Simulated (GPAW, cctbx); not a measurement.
# Reading charge transfer from structure factors

(CdTe)2(HgTe)2, P-4m2 (no. 115), a = 4.6890 Å, b = 4.6890 Å, c = 13.2510 Å, α = 90.00°, β = 90.00°, γ = 90.00°.

| atom | mult. | x | y | z |
| --- | --- | --- | --- | --- |
| Hg1 | 2 | 1/2 | 0 | 0.3745 |
| Te1 | 1 | 0 | 0 | 0 |
| Te2 | 2 | 1/2 | 1/2 | 0.2484 |
| Te3 | 1 | 0 | 0 | 1/2 |
| Cd1 | 2 | 1/2 | 0 | 0.8756 |

The cell is a (CdTe)2(HgTe)2 superlattice along [001] of the zinc-blende type, started at the mean lattice constant and relaxed freely, with no substrate.

Absolute values of the static structure factors of the conventional cell from DFT (PBE, GPAW) against free spherical atoms, in electrons:

| hkl | d (Å) | free atoms | crystal |
| --- | --- | --- | --- |
| 001 | 13.251 | 43.52 | 43.51 |
| 002 | 6.625 | 0.19 | 0.19 |
| 100 | 4.689 | 0.00 | 0.00 |
| 101 | 4.420 | 44.34 | 44.33 |
| 003 | 4.417 | 42.58 | 42.58 |
| 102 | 3.827 | 297.83 | 297.85 |
| 110 | 3.316 | 48.69 | 48.11 |
| 004 | 3.313 | 48.74 | 48.16 |
| 111 | 3.216 | 43.00 | 43.02 |
| 103 | 3.215 | 41.20 | 41.22 |

**Question.** Which way does charge move, and which reflections show it best?

Project each element's phase sum on the total phase. |F| rises if density moves to atoms that scatter in phase and falls if it moves to atoms that scatter against it; the rule is for low angles, since changes of shape take over beyond. Where all elements are in phase the terms compete, and the compactness of the donor's and the acceptor's density matters too.

| hkl | Hg in phase | Te in phase | Cd in phase | change (e) | (%) |
| --- | --- | --- | --- | --- | --- |
| 001 | +1.4 | 0.0 | -1.4 | -0.01 | 0.0 |
| 002 | 0.0 | 0.0 | 0.0 | 0.00 | - |
| 100 | 0.0 | 0.0 | 0.0 | 0.00 | - |
| 101 | +1.4 | 0.0 | -1.4 | -0.01 | 0.0 |
| 003 | +1.4 | -0.1 | -1.4 | 0.00 | 0.0 |
| 102 | +1.6 | +2.5 | +1.6 | +0.02 | 0.0 |
| 110 | +2.0 | -4.0 | +2.0 | -0.58 | -1.2 |
| 004 | +2.0 | -4.0 | +2.0 | -0.57 | -1.2 |

Low-angle reflections that set elements apart and change by more than 0.05 e: 110 and 004 (001, 101 and 003 hardly move and tell little). The signs fit a gain of density on Te and a loss on Hg and Cd. The best witness is 110, -1.2 %, where Te enters with -4.0. The real-space density agrees: Voronoi charges Hg +0.18, Te -0.20, Cd +0.22 e. The shortest bond, Te–Cd, has Δρ = +0.06 e/Å³ at its midpoint.

What the underlying runs cost (CdHgTe2), on shared hosts:

| program | run | level | atoms | k-mesh | cutoff | hardware | wall time |
| --- | --- | --- | --- | --- | --- | --- | --- |
| GPAW | relaxation | PBE | 8 | 5×5×2 | 570 eV | 4 MPI ranks of Arm Neoverse N1 | 8.1 min |
| GPAW | SCF and density | PBE | 8 | 6×6×2 | 450 eV | 4 MPI ranks of Arm Neoverse N1 | 2.2 min |
| cctbx | structure factors | – | – | – | – | 1 thread of Arm Neoverse N1 | 0.99 s |

Each time is that of one step. Some steps read the files of earlier runs, which need not all be listed here.
